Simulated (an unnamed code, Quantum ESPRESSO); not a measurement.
```
Evanescent states of MgS, rock salt type, lattice constant set to 5.23 Å
1.0
     3.69817    0.00000    0.00000
     0.00000    3.69817    0.00000
     0.00000    0.00000    5.23000
Mg S
2 2
Direct
  0.00000 0.00000 0.00000
  0.50000 0.50000 0.50000
  0.50000 0.50000 0.00000
  0.00000 0.00000 0.50000
# method: plane-wave DFT, PBE, SG15 norm-conserving pseudopotentials (and 2 further levels or steps)
# program: Quantum ESPRESSO 7.5 and the unnamed code
# settings of one run: cutoff 60 Ry, fixed occupations, nbnd 20, SCF threshold 1.00e-9 Ry, sg15-pbe-1.2 potentials, 6×6×6 k-mesh
# notes: The structure was built from a prototype and need not be the compound’s stable phase. A semilocal gap is too small, often by a third to a half and by more in narrow-gap crystals, so real barriers decay faster.
# gap on the SCF mesh: 2.77 eV
# smallest κ at mid-gap among the four k points, at the zone centre: 0.226 Å⁻¹
# peak of the smallest κ in the stop band at the zone centre: 0.230 Å⁻¹
# peak of the smallest κ in the stop band at (1/2, 0): 0.341 Å⁻¹
# peak of the smallest κ in the stop band at (1/2, 1/2): 0.332 Å⁻¹
# peak of the smallest κ in the stop band at (1/4, 0): 0.367 Å⁻¹
# energy of the peak at the zone centre, over the highest filled level: 1.61 eV
# peak at the zone centre by the unnamed code: 0.231 Å⁻¹
```

Wall times in the study that this comes from, which may hold more runs than are used here (PBE, MgS, 4 atoms), on shared hosts:

| program | run | k-mesh | cutoff | hardware | wall time |
| --- | --- | --- | --- | --- | --- |
| unnamed code | SCF and transmission | 6×6×6 | 420 eV | 2 threads of Arm Neoverse N1 | 39 s |

Each time is that of one step. Some steps read the files of earlier runs, which need not all be listed here.

[Logs are printed without paths, hosts, clocks, repeated set-up lines and the standing remarks that a program may print on its own settings, such as how far it seeks lower states.]

[Hosts, paths, dates, database ids (printed as entryN), source tags and the programs' standing remarks are cut or masked in the printed files.]

[Maps of the electrostatic potential energy from the unnamed code leave out the sawtooth potential of an applied field or a dipole correction, so their vacuum need not be flat; planar profiles and work functions include it.]
